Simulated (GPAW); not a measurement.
# STM contrast on 1T-SnI2 monolayer, part 2 of 2

Aim: Tersoff-Hamann images of 1T-SnI2 monolayer at several biases.

GPAW 26.7.0; GPAW, PAW setups; layer in a repeated cell with vacuum, relaxation of atoms and in-plane cell (the session's first sound run).

So far. Step 2 (Relaxing the atoms): The relaxation lowered the energy of the cell by 3.74 eV (energies extrapolated to zero smearing; the optimiser's log prints free energies). The largest force left on a free atom is 0.0087 eV/Å.

### 3. Plane waves, PBE

With the geometry fixed, the planar mean of the potential gives the vacuum level on each side.

This step: GPAW, PAW setups; slab in vacuum (GPAW 26.7.0).

The cell differs from the one that the last finished run ended in (c 19.789 → 21.709 Å).

File run.py:

```python
import json
import numpy as np
from ase import Atoms
from ase.dft.stm import STM
from gpaw import GPAW, PW

slab = Atoms(
    ['I', 'Sn', 'I'],
    positions=[
        [2.28119, 1.31705, 9.00000],
        [-0.00000, 0.00000, 10.85445],
        [-0.00000, 2.63409, 12.70888]],
    cell=[[4.56238, 0.0, 0.0], [-2.28119, 3.95114, 0.0], [0.0, 0.0, 21.7089]],
    pbc=[True, True, False])

slab.calc = GPAW(mode=PW(400), xc='PBE', kpts={'size': (9, 9, 1), 'gamma': True},
                 occupations={'name': 'fermi-dirac', 'width': 0.05}, nbands='200%',
                 convergence={'density': 1e-05}, maxiter=200,
                 poissonsolver={'dipolelayer': 'xy'},
                 symmetry={'tolerance': 1e-3}, txt='slab.txt')
result = {}
energy = slab.get_potential_energy()
fermi = slab.calc.get_fermi_level()
v = slab.calc.get_electrostatic_potential().mean((0, 1)) - fermi
n = slab.calc.get_pseudo_density().mean((0, 1))
L = slab.cell[2, 2]
z = np.arange(len(v)) * L / len(v)
low, high = slab.positions[:, 2].min(), slab.positions[:, 2].max()
below, above = np.interp([low - 6.8, high + 6.8], z, v)
slopes = [np.interp(x, z, np.gradient(v, z)) for x in (low - 6.8, high + 6.8)]
eps = np.array([[slab.calc.get_eigenvalues(k, s) for k in range(len(slab.calc.get_ibz_k_points()))]
                for s in range(slab.calc.get_number_of_spins())]) - fermi
top, bottom = eps[eps < 0].max(), eps[eps > 0].min()
dipole = slab.get_dipole_moment()[2]
print(f'energy {energy:.4f} eV, Fermi level {fermi:.4f} eV, dipole {dipole:.5f} e A')
print(f'potential 6.8 A off the faces, from the Fermi level: lower {below:.4f} eV, upper {above:.4f} eV')
print(f'slope of the potential there: lower {slopes[0]:.5f}, upper {slopes[1]:.5f} eV/A')
print(f'nearest levels on the mesh: {top:.4f} and {bottom:.4f} eV')
print('magnetic moment', round(slab.get_magnetic_moment(), 3))
result.update(energy=energy, fermi=fermi, dipole=dipole, below=below, above=above, slopes=slopes, edges=[top, bottom],
              z=z.tolist(), v=v.tolist(), n=n.tolist(), positions=slab.positions.tolist(),
              forces=slab.get_forces(apply_constraint=False).tolist(), moments=slab.get_magnetic_moments().tolist())

# Images need the states of the whole zone, up to time reversal
slab.calc = slab.calc.fixed_density(symmetry={'point_group': False}, txt='states.txt', nbands='320%',
                                    convergence={'bands': 'CBM+2.3'})
stm = STM(slab)
result['stm'] = []
for bias in [-1.5, 2.0]:
    height = high + 4.0
    current = stm.get_averaged_current(bias, height)
    x, y, h = stm.scan(bias, current)
    i, f = divmod(height / L * stm.ldos.shape[2], 1)
    I = abs((1 - f) * stm.ldos[:, :, int(i)] + f * stm.ldos[:, :, int(i) + 1])
    print(f'bias {bias} V: mean current at 4.0 A {current:.4e}, corrugation {np.ptp(h):.4f} A')
    result['stm'].append(dict(bias=bias, current=current, h=(h - high).tolist(), I=I.tolist()))
json.dump(result, open('result.json', 'w'))
```

The run is started by

```
> OMP_NUM_THREADS=1 OPENBLAS_NUM_THREADS=1 python run.py
```

Log:

```text
energy -8.5149 eV, Fermi level -2.1830 eV, dipole -0.00002 e A
potential 6.8 A off the faces, from the Fermi level: lower 4.8807 eV, upper 4.8826 eV
slope of the potential there: lower -0.00004, upper 0.00004 eV/A
nearest levels on the mesh: -1.1113 and 0.9455 eV
magnetic moment 0.0
bias -1.5 V: mean current at 4.0 A 1.4391e-06, corrugation 0.4545 A
bias 2.0 V: mean current at 4.0 A 1.8619e-05, corrugation 0.3343 A
```

Run time: 6.4 min. Hardware: 1 thread of Arm Neoverse N1, shared host; peak memory 0.58 GiB.

This step gave:

| Quantity | Value |
| --- | --- |
| dipole along the normal | -1.97e-5 e·Å |
| levels nearest the Fermi level on the mesh | -1.111, 0.9455 eV from the Fermi level |
| upper work function | 4.883 eV |
| lower work function | 4.881 eV |
| corrugation -1.5 | 0.4545 Å |
| corrugation 2 | 0.3343 Å |
| upper ionisation energy | 5.994 eV |

The electrostatic potential energy of an electron (without an applied field's), less the Fermi level, planar mean by z:

```csv
z (Å),"electrostatic potential energy of an electron (without an applied field's), less the Fermi level, planar mean (eV)"
0.0,4.88
0.5,4.88
1.0,4.88
1.5,4.88
2.0,4.88
2.5,4.88
3.0,4.88
3.5,4.88
4.0,4.88
4.5,4.88
5.0,4.88
5.5,4.88
6.0,4.87
6.5,4.85
7.0,4.76
7.5,4.34
8.0,2.57
8.5,-3.72
9.0,-11.5
9.5,-4.98
10.0,-1.48
10.5,-6.41
11.0,-8.95
11.5,-2.71
12.0,-2.36
12.5,-9.94
13.0,-7.95
13.5,0.746
14.0,3.89
14.5,4.66
15.0,4.83
15.5,4.87
16.0,4.88
16.5,4.88
17.0,4.88
17.5,4.88
18.0,4.88
18.5,4.88
19.0,4.88
19.5,4.88
20.0,4.88
20.5,4.88
21.0,4.88
21.5,4.88
```

The pseudo valence density, planar mean by z:

z (Å), pseudo valence density, planar mean (e/Å³) and a bar from the least value:
```
     0.00      0.000 
     0.62      0.000 
     1.24      0.000 
     1.65      0.000 
     2.27      0.000 
     2.89      0.000 
     3.51      0.000 
     4.14      0.000 
     4.55      0.000 
     5.17      0.000 
     5.79      0.000 
     6.41      0.001 
     7.03      0.006 
     7.65      0.039 ##
     8.06      0.114 #####
     8.68      0.189 #######
     9.30      0.202 ########
     9.92      0.206 ########
    10.54      0.512 ####################
    10.96      0.759 ##############################
    11.58      0.217 #########
    12.20      0.246 ##########
    12.82      0.120 #####
    13.44      0.173 #######
    13.85      0.068 ###
    14.47      0.012 
    15.09      0.002 
    15.71      0.000 
    16.33      0.000 
    16.95      0.000 
    17.37      0.000 
    17.99      0.000 
    18.61      0.000 
    19.23      0.000 
    19.85      0.000 
    20.26      0.000 
    20.88      0.000 
    21.50      0.000
```

Tip height over the top atom over a1 and a2. Sample bias -1.5 V, constant current at the mean current 4.0 Å over the top atom.

Ten even steps from '_' (3.76 Å) to '@' (4.22 Å):
```
____..::--====++******####******++====--::..____
....::--==++++**##############**++++==--::....__
..::--==++++**##%%%%%%%%%%%%##**++++==--::......
::--==++**####%%%%@@@@@@%%%%####**++==--::......
--==++++####%%@@@@@@@@@@@@%%####++++==--::....::
--==++**##%%@@@@@@@@@@@@@@%%##**++==--::::..::::
==++**##%%@@@@@@@@@@@@@@@@%%##**++==--::....::--
++**##%%%%@@@@@@@@@@@@@@%%%%##**++==--::..::--==
++**##%%@@@@@@@@@@@@@@@@%%##**++==--::....::--==
++**##%%@@@@@@@@@@@@@@%%##**++==--::......::--==
++####%%@@@@@@@@@@@@%%####++++==::........::==++
**####%%%%@@@@@@%%%%####**++==--....__....--==++
++**##%%%%%%%%%%%%##**++++==--....____....--==++
++**##############**++++==--::..______..::--==++
++******####******++====--....________....--====
++++++++**++++++++==--::....__________....::--==
====++++++++======--::....____________....::--==
--==========------::....______________....::----
------------::::::........................::::::
::::::::::::::..............::..............::::
................::::::::--------::::::::........
..__........::::------==========------::::......
______....::::--======++++++++======--::::....__
____....::----==++++++++**++++++++==----::....__
```
Columns: a1 from 0 to 0.958; rows upwards: a2 from 0 to 0.958.

Local density of states summed over the bias window over a1 and a2. Sample bias -1.5 V, constant height 4.0 Å over the top atom.

Values in units of 1e-6 arbitrary, 12 rows by 16 columns, each cell a mean:
```
0.9 1.0 1.1 1.3 1.5 1.7 1.9 1.9 1.9 1.8 1.6 1.5 1.2 1.1 0.9 0.9
1.0 1.2 1.4 1.7 2.0 2.2 2.3 2.3 2.2 2.0 1.8 1.5 1.2 1.1 0.9 0.9
1.2 1.4 1.8 2.1 2.4 2.5 2.6 2.6 2.3 2.1 1.8 1.5 1.2 1.0 1.0 1.0
1.4 1.7 2.1 2.4 2.7 2.8 2.7 2.6 2.3 2.0 1.6 1.3 1.1 1.0 1.0 1.2
1.6 1.9 2.3 2.5 2.7 2.7 2.6 2.4 2.0 1.7 1.4 1.2 1.0 1.0 1.1 1.3
1.7 2.0 2.3 2.4 2.5 2.4 2.2 2.0 1.7 1.4 1.1 1.0 0.9 1.0 1.1 1.4
1.7 1.9 2.1 2.1 2.1 2.0 1.8 1.6 1.3 1.1 0.9 0.9 0.9 1.0 1.2 1.4
1.5 1.6 1.7 1.7 1.7 1.6 1.4 1.2 1.0 0.9 0.8 0.8 0.9 1.0 1.1 1.3
1.3 1.3 1.4 1.4 1.3 1.2 1.1 1.0 0.9 0.9 0.8 0.9 0.9 1.0 1.1 1.2
1.1 1.1 1.1 1.1 1.0 1.0 1.0 1.0 1.0 1.0 1.0 1.0 1.0 1.0 1.0 1.0
0.9 0.9 0.9 1.0 1.0 1.1 1.1 1.2 1.2 1.2 1.2 1.1 1.1 1.0 1.0 0.9
0.9 0.9 0.9 1.0 1.2 1.3 1.4 1.5 1.5 1.5 1.4 1.3 1.2 1.0 0.9 0.9
```
Columns: a1 from 0 to 0.958; rows upwards: a2 from 0 to 0.958.

Tip height over the top atom over a1 and a2. Sample bias 2 V, constant current at the mean current 4.0 Å over the top atom.

Ten even steps from '_' (3.85 Å) to '@' (4.19 Å):
```
______..::--====++++********++++====--::..______
____..::--====++****######****++====--::..______
__..::--==++****####%%%%####****++==--::..______
..::--==++**####%%%%%%%%%%####**++==--::....__..
::--==++**##%%%%@@@@@@@@%%%%##**++==--::........
--====**##%%%%@@@@@@@@@@%%%%##**====--::......::
--==++**##%%@@@@@@@@@@@@%%##**++==--::::....::::
==++**##%%@@@@@@@@@@@@@@%%##**++==--::......::--
==++**##%%@@@@@@@@@@@@%%##**++==----::....::----
++**##%%%%@@@@@@@@@@%%%%##**++==--::......::--==
++**##%%%%@@@@@@@@%%%%##**++==--::::....::::--==
++**####%%%%%%%%%%####**++==--::::......::::--==
++****####%%%%####****++==--::::........::::--==
++++****######****++++==--::::....__....::::--==
==++++********++++====--::::..________..::::--==
======++++++======----::::....______....::::----
--============------::::....________....::::----
--------------::::::..........__..........::::::
::::::::::::::::............................::::
......................::::::::::::::............
________..........::::::::::::::::::::..........
__________....::::------------------::::....____
________....::::----============----::::....____
________..::----====++++++++++====----::..______
```
Columns: a1 from 0 to 0.958; rows upwards: a2 from 0 to 0.958.

Local density of states summed over the bias window over a1 and a2. Sample bias 2 V, constant height 4.0 Å over the top atom.

Values in units of 1e-5 arbitrary, 12 rows by 16 columns, each cell a mean:
```
1.5 1.5 1.6 1.7 1.9 2.0 2.1 2.2 2.2 2.1 2.0 1.9 1.7 1.6 1.5 1.4
1.6 1.7 1.8 2.0 2.2 2.3 2.4 2.4 2.4 2.3 2.1 1.9 1.7 1.6 1.5 1.5
1.7 1.9 2.1 2.3 2.5 2.6 2.6 2.6 2.5 2.3 2.1 1.9 1.7 1.6 1.5 1.6
1.9 2.0 2.3 2.5 2.7 2.7 2.7 2.6 2.4 2.2 2.0 1.8 1.6 1.6 1.6 1.7
2.0 2.2 2.4 2.6 2.7 2.7 2.6 2.5 2.2 2.1 1.8 1.7 1.6 1.6 1.7 1.8
2.0 2.2 2.4 2.5 2.5 2.5 2.4 2.2 2.0 1.9 1.7 1.6 1.6 1.6 1.7 1.8
2.0 2.1 2.3 2.3 2.3 2.2 2.1 2.0 1.8 1.7 1.6 1.5 1.5 1.6 1.7 1.8
1.9 2.0 2.0 2.0 2.0 1.9 1.8 1.7 1.6 1.5 1.5 1.5 1.5 1.6 1.7 1.8
1.8 1.8 1.8 1.8 1.8 1.7 1.6 1.6 1.5 1.5 1.5 1.5 1.5 1.6 1.6 1.7
1.6 1.6 1.6 1.6 1.6 1.6 1.6 1.6 1.6 1.6 1.6 1.6 1.6 1.6 1.6 1.6
1.5 1.5 1.5 1.5 1.6 1.6 1.7 1.7 1.7 1.7 1.7 1.7 1.6 1.6 1.5 1.5
1.4 1.4 1.5 1.6 1.7 1.8 1.9 1.9 1.9 1.9 1.9 1.8 1.7 1.6 1.5 1.5
```
Columns: a1 from 0 to 0.958; rows upwards: a2 from 0 to 0.958.

The layer is gapped, so the Fermi level lies somewhere inside the gap, set by smearing and numerics, and these work functions are no property of the material; the band edges below the vacuum level are. The potential is flat to 3.7e-5 eV/Å where it is read, so the vacuum is wide enough.

### 4. A changed run

One more run, with changed settings.

run.py, as its differences from that of step 3:

```diff
@@ -3,4 +3,4 @@
 from ase import Atoms
-from ase.dft.stm import STM
 from gpaw import GPAW, PW
+from gpaw.external import ConstantElectricField
 
@@ -17,4 +17,5 @@
                  occupations={'name': 'fermi-dirac', 'width': 0.05}, nbands='200%',
-                 convergence={'density': 1e-05}, maxiter=200,
+                 convergence={'density': 1e-05}, maxiter=50,
                  poissonsolver={'dipolelayer': 'xy'},
+                 external=ConstantElectricField(3.0, [0, 0, 1]),
                  symmetry={'tolerance': 1e-3}, txt='slab.txt')
@@ -42,16 +43,2 @@
               forces=slab.get_forces(apply_constraint=False).tolist(), moments=slab.get_magnetic_moments().tolist())
-
-# Images need the states of the whole zone, up to time reversal
-slab.calc = slab.calc.fixed_density(symmetry={'point_group': False}, txt='states.txt', nbands='320%',
-                                    convergence={'bands': 'CBM+2.3'})
-stm = STM(slab)
-result['stm'] = []
-for bias in [-1.5, 2.0]:
-    height = high + 4.0
-    current = stm.get_averaged_current(bias, height)
-    x, y, h = stm.scan(bias, current)
-    i, f = divmod(height / L * stm.ldos.shape[2], 1)
-    I = abs((1 - f) * stm.ldos[:, :, int(i)] + f * stm.ldos[:, :, int(i) + 1])
-    print(f'bias {bias} V: mean current at 4.0 A {current:.4e}, corrugation {np.ptp(h):.4f} A')
-    result['stm'].append(dict(bias=bias, current=current, h=(h - high).tolist(), I=I.tolist()))
 json.dump(result, open('result.json', 'w'))
```

Log:

```text
energy -12.5628 eV, Fermi level -6.7710 eV, dipole 3.20134 e A
potential 6.8 A off the faces, from the Fermi level: lower 28.1239 eV, upper -2.1477 eV
slope of the potential there: lower -1.91955, upper 0.03435 eV/A
nearest levels on the mesh: -0.0505 and 0.0127 eV
magnetic moment 0.0
```

Elapsed: 9.6 min, on 1 thread; peak memory 0.41 GiB.

The run finished. A setting was moved off its sound value on purpose, so it serves as a test and not as the result.

The fault put into the input: a field far too strong (field = 3.0).

The two runs compared:

```csv
quantity,this run,sound run,difference
dipole along the normal (e·Å),3.2013,-1.972e-5,3.20
```

The two runs differ clearly in the dipole along the normal: 3.20 e·Å against -2.0e-5 e·Å.

### 5. Results

```
work function, both faces (Fermi level placed in the gap by the smearing)        : 4.88 eV
ionisation energy from the upper face (highest filled level on the mesh)         : 5.99 eV
electron affinity from the upper face (lowest empty Kohn-Sham level on the mesh) : 3.94 eV
dipole along the normal                                                          : -2.0e-5 e Å, near the numerical noise
corrugation at -1.5 V                                                            : 0.454 Å
corrugation at 2 V                                                               : 0.334 Å
```

What this shows: The corrugation at constant current is largest at -1.5 V, where the tip height varies by 0.45 Å over the cell. Negative sample bias images filled states, positive bias empty ones. The levels nearest the Fermi level on the mesh lie 2.06 eV apart, so the slab is gapped there: the smearing puts the Fermi level inside the gap, and from either face the ionisation energy is the work function plus 1.1 eV. Both are Kohn-Sham levels on the mesh, and semilocal gaps are too small, so the affinity tends to come out too large and the ionisation energy too small. The images are of Tersoff-Hamann type: an s-wave tip, no tip-sample forces, heights closer than in a microscope. With elements this heavy, spin-orbit coupling can move band edges by tenths of an eV. Biases count from a Fermi level whose place in the gap is arbitrary, so only their reach past the band edges has a meaning. The layer's cell and atoms come from the relaxation; spin-orbit coupling and temperature are left out.

[Logs are printed without paths, hosts, clocks, repeated set-up lines and the standing remarks that a program may print on its own settings, such as how far it seeks lower states.]

[Hosts, paths, dates, database ids (printed as entryN), source tags and the programs' standing remarks are cut or masked in the printed files.]
